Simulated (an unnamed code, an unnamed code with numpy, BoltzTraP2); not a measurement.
# Carriers in CsH (invented, NiAs type), part 2 of 2

How do electrons and holes move in CsH (invented, NiAs type)? Find the band edges, their curvature and the transport coefficients against doping.

unnamed code; DFT PBEsol, scalar-relativistic, plane waves, PAW.

So far. Step 6 (Effective masses): The refined gap is 2.002 eV, 154 meV under the value on the ground-state mesh, which misses an extremum. Spin–orbit coupling is left out, and with these heavy atoms it can move the edges and change the masses. Step 7 (Transport from the interpolated bands): The thermal density-of-states mass of electrons, 1.1 mₑ, agrees with 1.0 mₑ from the curvature and the valley count.

## 8. The same bands in BoltzTraP2

A public code on the same bands checks the own sums.

This step: DFT PBEsol, scalar-relativistic, plane waves, PAW; rigid bands, constant relaxation time (BoltzTraP2 26.3.1).

On the command line:

```
> btp2 -vv -n 2 interpolate -m 10 -e -0.11 -E 0.11 boltztrap.boltztrap
> btp2 -vv -n 2 integrate interpolation.bt2 300:801:250
```

The job ended after 4.2 s (2 threads of Arm Neoverse V2, shared host; peak memory 0.49 GiB).

Resolved: 1.6 or more steps of the interpolation mesh to the thermal or Fermi wavevector, and some 400 points in the thermal shell; interpolated between the rows of .condtens and .halltens to the stated doping; y agrees with x. Transport, by row:

| T (K) | doping (cm^-3, + holes) | mu - E_VBM (eV) | S x (uV/K) | S z (uV/K) | sigma/tau x (1/(Ω m s)) | sigma/tau z (1/(Ω m s)) | kappa_e/tau x (W/(m K s)) | kappa_e/tau z (W/(m K s)) | R_H xyz, B along z (cm³/C) | resolved by the mesh |
| --- | --- | --- | --- | --- | --- | --- | --- | --- | --- | --- |
| 300 | -1.00e21 | 2.315 | -34.7 | -35.3 | 5.46e19 | 3.26e19 | 3.85e14 | 2.44e14 | -0.00615 | yes |
| 300 | -3.00e20 | 2.146 | -69.4 | -63.9 | 1.77e19 | 1.22e19 | 1.18e14 | 7.82e13 | -0.0204 | yes |
| 300 | -1.00e20 | 2.065 | -129.5 | -128.2 | 6.10e18 | 4.29e18 | 3.73e13 | 2.55e13 | -0.0607 | no |
| 300 | -3.00e19 | 2.013 | -217.8 | -220.9 | 1.85e18 | 1.28e18 | 1.06e13 | 7.00e12 | -0.204 | yes |
| 300 | -1.00e19 | 1.978 | -306.7 | -312 | 6.16e17 | 4.21e17 | 3.48e12 | 2.28e12 | -0.616 | yes |
| 300 | -1.00e18 | 1.916 | -502.2 | -508.3 | 6.16e16 | 4.18e16 | 3.45e11 | 2.26e11 | -6.17 | yes |
| 300 | 1.00e18 | 0.0968 | 534.6 | 541.4 | 4.10e16 | 4.18e16 | 2.26e11 | 2.32e11 | 5.75 | yes |
| 300 | 1.00e19 | 0.0354 | 338.3 | 344.9 | 4.08e17 | 4.18e17 | 2.27e12 | 2.33e12 | 0.574 | yes |
| 300 | 3.00e19 | 0.0028 | 247.7 | 253.8 | 1.22e18 | 1.26e18 | 6.87e12 | 7.06e12 | 0.191 | yes |
| 300 | 1.00e20 | -0.0421 | 156.1 | 160.2 | 3.94e18 | 4.18e18 | 2.38e13 | 2.45e13 | 0.0574 | yes |
| 300 | 3.00e20 | -0.1047 | 92.9 | 91.6 | 1.10e19 | 1.19e19 | 7.41e13 | 7.75e13 | 0.0194 | yes |
| 300 | 1.00e21 | -0.2162 | 50.3 | 50.6 | 3.16e19 | 3.28e19 | 2.20e14 | 2.34e14 | 0.00581 | yes |
| 550 | -1.00e21 | 2.309 | -63 | -66.7 | 5.37e19 | 3.33e19 | 6.75e14 | 4.57e14 | -0.00618 | yes |
| 550 | -3.00e20 | 2.134 | -119.4 | -112 | 1.73e19 | 1.16e19 | 2.01e14 | 1.32e14 | -0.0205 | yes |
| 550 | -1.00e20 | 2.04 | -195.1 | -190.1 | 5.94e18 | 4.08e18 | 6.35e13 | 4.13e13 | -0.0612 | yes |
| 550 | -3.00e19 | 1.968 | -291.4 | -288.2 | 1.80e18 | 1.24e18 | 1.85e13 | 1.19e13 | -0.204 | yes |
| 550 | -1.00e19 | 1.911 | -383.9 | -381.4 | 6.01e17 | 4.14e17 | 6.11e12 | 3.93e12 | -0.613 | yes |
| 550 | -1.00e18 | 1.8 | -581.3 | -579.1 | 6.02e16 | 4.14e16 | 6.07e11 | 3.90e11 | -6.13 | yes |
| 550 | 1.00e18 | 0.224 | 620.8 | 623.5 | 3.74e16 | 3.94e16 | 3.84e11 | 4.05e11 | 5.83 | yes |
| 550 | 1.00e19 | 0.1136 | 423.3 | 425.9 | 3.73e17 | 3.94e17 | 3.85e12 | 4.07e12 | 0.583 | yes |
| 550 | 3.00e19 | 0.0589 | 330.5 | 332.8 | 1.11e18 | 1.18e18 | 1.16e13 | 1.23e13 | 0.194 | yes |
| 550 | 1.00e20 | -0.0074 | 233.1 | 234.4 | 3.64e18 | 3.86e18 | 3.88e13 | 4.15e13 | 0.0584 | yes |
| 550 | 3.00e20 | -0.0831 | 154.8 | 154.8 | 1.04e19 | 1.10e19 | 1.15e14 | 1.27e14 | 0.0196 | yes |
| 550 | 1.00e21 | -0.2018 | 89.2 | 93.8 | 2.99e19 | 3.16e19 | 3.44e14 | 4.07e14 | 0.00591 | yes |
| 800 | -1.00e21 | 2.298 | -89.2 | -95.8 | 5.29e19 | 3.38e19 | 9.29e14 | 6.49e14 | -0.0062 | yes |
| 800 | -3.00e20 | 2.113 | -159.2 | -154.7 | 1.69e19 | 1.11e19 | 2.74e14 | 1.89e14 | -0.0206 | yes |
| 800 | -1.00e20 | 2.003 | -241.4 | -236.3 | 5.78e18 | 3.88e18 | 8.88e13 | 5.99e13 | -0.0616 | yes |
| 800 | -3.00e19 | 1.907 | -340.5 | -335.8 | 1.75e18 | 1.18e18 | 2.62e13 | 1.75e13 | -0.205 | yes |
| 800 | -1.00e19 | 1.828 | -433.8 | -429.2 | 5.84e17 | 3.95e17 | 8.70e12 | 5.80e12 | -0.615 | yes |
| 800 | -1.00e18 | 1.668 | -631.6 | -627.1 | 5.85e16 | 3.96e16 | 8.66e11 | 5.76e11 | -6.15 | yes |
| 800 | 1.00e18 | 0.3715 | 676.9 | 682.9 | 3.36e16 | 3.59e16 | 4.65e11 | 5.66e11 | 5.98 | yes |
| 800 | 1.00e19 | 0.2119 | 479 | 485.1 | 3.35e17 | 3.59e17 | 4.65e12 | 5.68e12 | 0.598 | yes |
| 800 | 3.00e19 | 0.1343 | 385.5 | 391.5 | 1.00e18 | 1.07e18 | 1.39e13 | 1.71e13 | 0.199 | yes |
| 800 | 1.00e20 | 0.0448 | 285.4 | 291.6 | 3.28e18 | 3.52e18 | 4.60e13 | 5.69e13 | 0.0599 | yes |
| 800 | 3.00e20 | -0.0479 | 200.2 | 207.4 | 9.40e18 | 1.01e19 | 1.33e14 | 1.70e14 | 0.0201 | yes |
| 800 | 1.00e21 | -0.1783 | 120.2 | 134.4 | 2.74e19 | 3.01e19 | 3.89e14 | 5.37e14 | 0.00605 | yes |

Where its mesh resolves the carriers it lies within 2 µV/K of the own sums, in the mean over directions.

## 9. Outcome

```json
{"gap": "2.002 eV, direct", "valence-band maximum": "M", "conduction-band minimum": "M", "electron masses (mₑ)": "0.374, 0.518, 0.662", "electron valleys": "3", "hole masses (mₑ)": "0.484, 0.621, 0.883", "hole valleys": "3", "Seebeck coefficient at 300 K, n-type 1e19 cm⁻³ (x, y, z)": "-305, -305, -311 µV/K", "Seebeck coefficient at 300 K, p-type 1e19 cm⁻³ (x, y, z)": "339, 339, 345 µV/K"}
```

What this shows: CsH (invented, NiAs type) has a direct gap of 2.00 eV at this level, from M to M, with conductivity masses of 0.49 mₑ (from the curvature) for electrons and 0.62 mₑ for holes. The conduction valley is anisotropic: its heaviest mass is 1.8 times its lightest. At 1e20 cm⁻³ and 300 K the power factor over τ is about equal for electrons and holes. BoltzTraP2 and the finer own interpolation differ by 1 µV/K in the median over 11 shared points, 1 at most. Between 1e17 and 1e18 cm⁻³ the Seebeck coefficient of holes falls by 198 µV/K, the (k/e) ln 10 = 198 µV/K a decade of a non-degenerate gas. The Lorenz number goes from 1.84 there (1.86 for one parabolic band at constant τ) to 2.35 at 1e21 cm⁻³, near the degenerate limit of 2.44, in 1e-8 V²/K². Semilocal functionals usually give gaps that are too small, and light masses that are too light along with them. Spin–orbit coupling is left out, which can shift and split bands of the heavier elements. The structure was built on a prototype and is not known to exist; its stability against other structures was not tested.

[Launcher and loader lines and one remark on files are left out of these logs.]

[Logs are printed without paths, hosts, clocks, repeated set-up lines and the standing remarks that a program may print on its own settings, such as how far it seeks lower states.]

[Hosts, paths, dates, database ids (printed as entryN), source tags and the programs' standing remarks are cut or masked in the printed files.]
